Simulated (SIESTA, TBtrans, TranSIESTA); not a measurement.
# Green-function transport: 4 layers of Pt in Ni(111), on the host's in-plane sites, part 4 of 4

How much does the conductance of 4 layers of Pt in Ni(111), on the host's in-plane sites change when one lead's moments are turned? The current runs along the third cell vector; the first and last atoms are layers of the leads.

SIESTA 5.4.2, TranSIESTA 5.4.2 and TBtrans 5.4.2; PBE, numerical atomic orbitals (SZP), PseudoDojo norm-conserving files converted to PSML; Green functions with half-infinite leads (the session's first sound run).

So far, conductance (G₀): step 4 (transmission at zero bias, case parallel) 0.551.

## 6. Self-consistent junction, 0 V, case antiparallel

This step: PBE, numerical atomic orbitals (SZP), PseudoDojo norm-conserving files converted to PSML; open system by non-equilibrium Green functions (TranSIESTA 5.4.2).

System of this step: 4 layers of Pt in Ni(111), on the host's in-plane sites, antiparallel. The cell holds 24 atoms: 20 Ni and 4 Pt. Its edges and angles: a = 2.489 Å, b = 2.489 Å, c = 52.308 Å, α = 90.0°, β = 90.0°, γ = 60.0°. Regions: left electrode layer, 6 atoms (6 Ni); scattering region, 12 atoms (8 Ni and 4 Pt); right electrode layer, 6 atoms (6 Ni). The structure's axis is c.

Changed here: antiparallel.

DEV.fdf

```
SystemLabel DEV
NumberOfAtoms 24
NumberOfSpecies 2
%block ChemicalSpeciesLabel
  1 28 Ni
  2 78 Pt
%endblock ChemicalSpeciesLabel
LatticeConstant 1.0 Ang
%block LatticeVectors
  2.489016 0.000000 0.000000
  1.244508 2.155551 0.000000
  0.000000 0.000000 52.307795
%endblock LatticeVectors
AtomicCoordinatesFormat Ang
%block AtomicCoordinatesAndAtomicSpecies
  0.000000 0.000000 1.016136 1
  1.244508 0.718517 3.048409 1
  2.489016 1.437034 5.080682 1
  0.000000 0.000000 7.112955 1
  1.244508 0.718517 9.145228 1
  2.489016 1.437034 11.177501 1
  0.000000 0.000000 13.209774 1
  1.244508 0.718517 15.242047 1
  2.489016 1.437034 17.274320 1
  0.000000 0.000000 19.748249 2
  1.244508 0.718517 22.663833 2
  2.489016 1.437034 25.579417 2
  0.000000 0.000000 28.495001 2
  1.244508 0.718517 30.968929 1
  2.489016 1.437034 33.001202 1
  0.000000 0.000000 35.033475 1
  1.244508 0.718517 37.065748 1
  2.489016 1.437034 39.098021 1
  0.000000 0.000000 41.130294 1
  1.244508 0.718517 43.162567 1
  2.489016 1.437034 45.194840 1
  0.000000 0.000000 47.227113 1
  1.244508 0.718517 49.259386 1
  2.489016 1.437034 51.291659 1
%endblock AtomicCoordinatesAndAtomicSpecies
%block DM.InitSpin
  1 0.70
  2 0.70
  3 0.70
  4 0.70
  5 0.70
  6 0.70
  7 0.70
  8 0.70
  9 0.70
  14 -0.70
  15 -0.70
  16 -0.70
  17 -0.70
  18 -0.70
  19 -0.70
  20 -0.70
  21 -0.70
  22 -0.70
  23 -0.70
  24 -0.70
%endblock DM.InitSpin
XC.Functional GGA
XC.Authors PBE
PAO.BasisSize SZP
PAO.EnergyShift 0.01 Ry
PAO.SplitNorm 0.15
Mesh.Cutoff 300 Ry
ElectronicTemperature 300 K
Spin polarized
MaxSCFIterations 200
SCF.MustConverge true
SCF.DM.Tolerance 0.002
SCF.H.Tolerance 0.03 eV
TS.SCF.DM.Tolerance 0.0001
TS.SCF.H.Tolerance 2.205e-04 Ry
SCF.Mixer.Method Pulay
SCF.Mixer.Weight 0.05
SCF.Mixer.History 10
WriteMullikenPop 1
%block kgrid.MonkhorstPack
  10 0 0 0.0
  0 10 0 0.0
  0 0 2 0.0
%endblock kgrid.MonkhorstPack
%block TS.Elecs
  Left
  Right
%endblock TS.Elecs
%block TS.Elec.Left
  HS ELEC.TSHS
  DM-init bulk
  chemical-potential Left
  semi-inf-direction -A3
  electrode-position 1
  bulk true
  Eta 0.0001 eV
  Out-of-core true
  tbt.Out-of-core false
%endblock TS.Elec.Left
%block TS.Elec.Right
  HS ELECR.TSHS
  DM-init bulk
  chemical-potential Right
  semi-inf-direction +A3
  electrode-position end -1
  bulk true
  Eta 0.0001 eV
  Out-of-core true
  tbt.Out-of-core false
%endblock TS.Elec.Right
%block TS.ChemPots
  Left
  Right
%endblock TS.ChemPots
%block TS.ChemPot.Left
  mu V/2
  contour.eq
    begin
      C-Left
      T-Left
    end
%endblock TS.ChemPot.Left
%block TS.Contour.C-Left
  part circle
  from -130.0 eV + V/2 to -10 kT + V/2
  points 40
  method g-legendre
%endblock TS.Contour.C-Left
%block TS.Contour.T-Left
  part tail
  from prev to inf
  points 10
  method g-fermi
%endblock TS.Contour.T-Left
%block TS.ChemPot.Right
  mu -V/2
  contour.eq
    begin
      C-Right
      T-Right
    end
%endblock TS.ChemPot.Right
%block TS.Contour.C-Right
  part circle
  from -130.0 eV - V/2 to -10 kT - V/2
  points 40
  method g-legendre
%endblock TS.Contour.C-Right
%block TS.Contour.T-Right
  part tail
  from prev to inf
  points 10
  method g-fermi
%endblock TS.Contour.T-Right
TS.Elecs.Neglect.Principal true
TS.Contours.Eq.Pole 2.5 eV
%block TS.Contours.nEq
  neq
%endblock TS.Contours.nEq
%block TS.Contour.nEq.neq
  part line
  from -|V|/2 - 5 kT to |V|/2 + 5 kT
  delta 0.02 eV
  method mid-rule
%endblock TS.Contour.nEq.neq
Diag.ParallelOverK true
SaveElectrostaticPotential true
DM.UseSaveDM true
SolutionMethod transiesta
TS.Voltage 0 eV
TS.SCF.dQ.Converge false
TS.Contours.nEq.Eta 0.005 eV
```

Launch:

```
$ OMP_NUM_THREADS=1 mpirun -n 4 siesta DEV.fdf > antiparallel.scf0.out
```

Output:

```text
[...]
initatomlists: Number of atoms, orbitals, and projectors:     24   312   488
siesta: k-grid: Number of k-points = 116
ts: Voltage                                         =    0.0000 Volts
Attempting to read DM, EDM from TSDE file... Failed...
Attempting to read DM from file... Failed...
InitMesh: MESH = 24 x 24 x 576 = 331776
[...]
iscf     Eharris(eV)        E_KS(eV)     FreeEng(eV)     dDmax    Ef(eV) dHmax(eV)
[...]
ts-scf:   23  -122758.658956  -122758.659104  -122758.659104  0.000005 -3.591175  0.004172
[...]
ts-scf:   25  -122758.659729  -122758.659225  -122758.659225  0.000022 -3.591175  0.004588
ts-q:   215.812   107.812     0.187   107.812     0.187 -0.236E-02 -0.144E+01
ts-scf:   26  -122758.656708  -122758.657951  -122758.657951  0.000058 -3.591175  0.000921
[...]
SCF Convergence by DM+H criterion
max |DM_out - DM_in|         :     0.0000578154
max |H_out - H_in|      (eV) :     0.0009209196
     Q(TS) - Q(dev)          :    -0.0023643609
SCF cycle converged after 26 iterations
Total charge                  [Q]  :    215.28103    216.71660    431.99764
Excess charge                [dQ]  : -2.36436E-03
siesta:         Total = -105484.186934
siesta:         Fermi =      -3.591175
Job completed
```

Run time: 31 min. Hardware: 4 MPI ranks of Arm Neoverse V1, shared host; peak memory 0.96 GiB.

This step gave:

```yaml
orbitals: 312
excess_charge_of_the_open_region: -0.00236 e
```

Mulliken moment by atom:

```tsv
atom	Mulliken moment (μB)
Ni1	0.722
Ni2	0.722
Ni3	0.722
Ni4	0.722
Ni5	0.722
Ni6	0.723
Ni7	0.726
Ni8	0.755
Ni9	0.841
Pt10	0.100
Pt11	0.013
Pt12	-0.012
Pt13	-0.100
Ni14	-0.841
Ni15	-0.755
Ni16	-0.726
Ni17	-0.720
Ni18	-0.718
Ni19	-0.722
Ni20	-0.722
Ni21	-0.722
Ni22	-0.722
Ni23	-0.722
Ni24	-0.722
```

The open region is not held to a fixed charge; it ends 0.0024 electron under neutrality, which is small.

## 7. T(E) at 0 V, case antiparallel

This step: PBE, numerical atomic orbitals (SZP), PseudoDojo norm-conserving files converted to PSML; open system by non-equilibrium Green functions (TBtrans 5.4.2).

TBT.fdf

```
TS.Voltage 0 eV
%block TBT.k
  20 0 0 0.0
  0 20 0 0.0
  0 0 1 0.0
%endblock TBT.k
%block TBT.Contour.line
  from -1.02 eV to 1.02 eV
  delta 0.04 eV
  method mid-rule
%endblock TBT.Contour.line
TBT.T.Bulk true
TBT.DOS.Gf true
TBT.T.Eig 0
TBT.Elecs.Eta 0.0001 eV
%include DEV.fdf
```

Launch:

```
$ OMP_NUM_THREADS=1 mpirun -n 4 tbtrans TBT.fdf > antiparallel.tbt0.out
```

Output:

```text
[set-up: chosen lines alone; mixer, timer, moment and ruler lines and repeats of a warning are left out throughout]
                           *  WELCOME TO TBtrans  *
reinit: Reading from file TBT.fdf
reinit: System Label: DEV
tbt: Number of transport k-points = 202
tbt: Electronic temperature (reference)             =  300.0000 K
tbt: No applied bias
tbt:           >> Electrodes <<
tbt: >> Left
tbt:   Chemical shift                               =    0.000000 eV
tbt:   Electronic temperature                       =  300.000000 K
[...]
Left principal cell is perfect!
 Right principal cell is perfect!
Region (12): [A]-device
  [ 7 -- 18 ]
  [ 1 -- 6 ]
  [ 7 -- 9 ]
  [ 19 -- 24 ]
  [ 16 -- 18 ]
Region (5): [TRI] device region
tbt: [memory] sum of electrode and sparse: 5.808 MB
tbt: Estimated file size of DEV.TBT_UP.nc: 12.392 MB
[...]
Currents (ensure entire Fermi function window):
Left -> Right, V [V] / I [A]:  0.00000     V /  0.00000     A
Left -> Right, V [V] / P [W]:  0.00000     V /  0.00000     W
[...]
tbt: Estimated file size of DEV.TBT_DN.nc: 12.392 MB
[...]
Currents (ensure entire Fermi function window):
Left -> Right, V [V] / I [A]:  0.00000     V /  0.00000     A
Left -> Right, V [V] / P [W]:  0.00000     V /  0.00000     W
```

The job ended after 4.6 min (4 MPI ranks; peak memory 0.27 GiB).

This step gave:

```yaml
transmission_of_spin_up: 0.4155
transmission_of_spin_down: 0.4157
conductance: 0.4099 G₀
conductance_per_area: 5.92e14 S/m²
```

Each spin. The transmission by energy, zero at the Fermi level:

```tsv
energy (eV)	up	down
-1.000	0.540	0.541
-0.960	0.541	0.543
-0.920	0.600	0.599
-0.880	0.572	0.570
-0.840	0.554	0.553
-0.800	0.589	0.590
-0.760	0.653	0.656
-0.720	0.633	0.631
-0.680	0.606	0.610
-0.640	0.500	0.501
-0.560	0.323	0.326
-0.520	0.296	0.295
-0.440	0.329	0.330
-0.400	0.377	0.377
-0.360	0.395	0.396
-0.280	0.383	0.383
-0.240	0.385	0.385
-0.200	0.408	0.408
-0.120	0.404	0.404
-0.080	0.405	0.405
-0.040	0.415	0.414
0.000	0.416	0.416
0.040	0.406	0.406
0.080	0.393	0.393
0.120	0.382	0.383
0.200	0.421	0.420
0.240	0.395	0.395
0.280	0.416	0.416
0.360	0.403	0.403
0.400	0.385	0.385
0.440	0.370	0.370
0.520	0.343	0.343
0.560	0.332	0.332
0.640	0.316	0.316
0.680	0.310	0.310
0.720	0.304	0.304
0.800	0.295	0.295
0.840	0.289	0.289
0.880	0.274	0.275
0.960	0.240	0.240
1.000	0.241	0.240
```

The conductance is 0.410 G0, 26 % under that of the case parallel. Per area that is a resistance of 0.00169 Ω µm².

## 8. Magnetoresistance

This step: magnetoresistance from the two alignments (SIESTA post-processed).

The two alignments give the magnetoresistance, (G parallel − G antiparallel) / G antiparallel.

This step gave:

| Quantity | Value |
| --- | --- |
| conductance, parallel | 0.5512 G₀ |
| conductance, antiparallel | 0.4099 G₀ |
| magnetoresistance | 34.49 % |

## 9. Outcome

```yaml
conductance_parallel: 0.551 G₀
conductance_antiparallel: 0.410 G₀
magnetoresistance: 34.5 %
```

**Reading.** Turning one lead's moments takes the conductance from 0.551 to 0.410 G0, a magnetoresistance of (0.5512 − 0.4099) / 0.4099 = 34.5 %. In the case parallel the junction passes 46 % of what the lead's channels allow. Its spin polarisation (up − down)/(up + down) at the Fermi level is -18 %, and it runs from -24 to -18 % within 0.08 eV. The geometry stands as built, unrelaxed; at zero bias the first case bears forces up to 0.76 eV/Å on atoms away from the electrode layers. In the case parallel T(E), summed over spins, doesn't run one way near the Fermi level; it lies from 1.0 to 1.2 within 0.08 eV. The transverse mesh and the energy step were not refined, so the conductance is not shown to be converged. TranSIESTA warns that the electrodes have fewer than the 20 k-points along the current that it recommends. The film keeps the host's in-plane lattice and layer stacking, a strained phase that need not be stable. Moments are collinear throughout. Spin-orbit coupling is left out. Of the session's 8 records, 1 is not shown: repeated electrode runs and relaxations, cycles of the same form as earlier ones, some side tests of settings, or summaries that rest on unsound runs.

[Logs are printed without paths, hosts, clocks, repeated set-up lines and the standing remarks that a program may print on its own settings, such as how far it seeks lower states.]

[Hosts, paths, dates, database ids (printed as entryN), source tags and the programs' standing remarks are cut or masked in the printed files.]

[The hand estimate by Mott's formula is printed only where it lies within 25 % of the full integral.]
